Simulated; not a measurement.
# Calculated records

**Ag(110) / 4.5 Å / 1 layer Pt(110) / 4.5 Å / Ag(110) under bias**

The cell holds 35 atoms: 34 Ag and 1 Pt. Its edges and angles: a = 2.889 Å, b = 4.086 Å, c = 69.230 Å, α = 90.0°, β = 90.0°, γ = 90.0°. It derives from Ag and Pt. Regions: left lead, 17 atoms (17 Ag); right lead, 17 atoms (17 Ag); film, 1 atom (1 Pt). Vacuum lies along c.

| Item | Value |
| --- | --- |
| method | plane-wave DFT, PBE, PAW files; density and current solved under bias between two reservoirs (Landauer), atoms on ideal sites |
| program | unnamed code |
| settings of one run | cutoff 420 eV, 7×5×1 k-mesh, Fermi-Dirac occupations, smearing width 0.1 eV, lead face Ag(110), film Pt(110), film layers 1, gap left 4.5 Å, gap right 4.5 Å |
| cost | 2 runs, 53 min in all on 4 threads of Arm Neoverse V1, shared host (the runs of this entry) |
| notes | The program’s warnings: xc potential rough in thin density. On every other k-point the current with the probe differs by up to 5.5 % (at 0.5 V), a sign, though no proof, that the mesh serves. Spin-orbit coupling is left out, which matters for Pt. |
| conductance at 0 V, with the probe | 2.8e13 S/m² |
| current density at 0.5 V, with the probe | 1.33e13 A/m² |
| voltage drop at 0.5 V, with the probe | 0.483 V |

With the voltage probe the junction passes 1.3e13 A/m² at 0.5 V and has a conductance of 2.8e13 S/m² at 0 V. With 0.043 G0 per surface cell the junction is in the tunnelling regime.

[Hosts, paths, dates, database ids (printed as entryN), source tags and the programs' standing remarks are cut or masked in the printed files.]
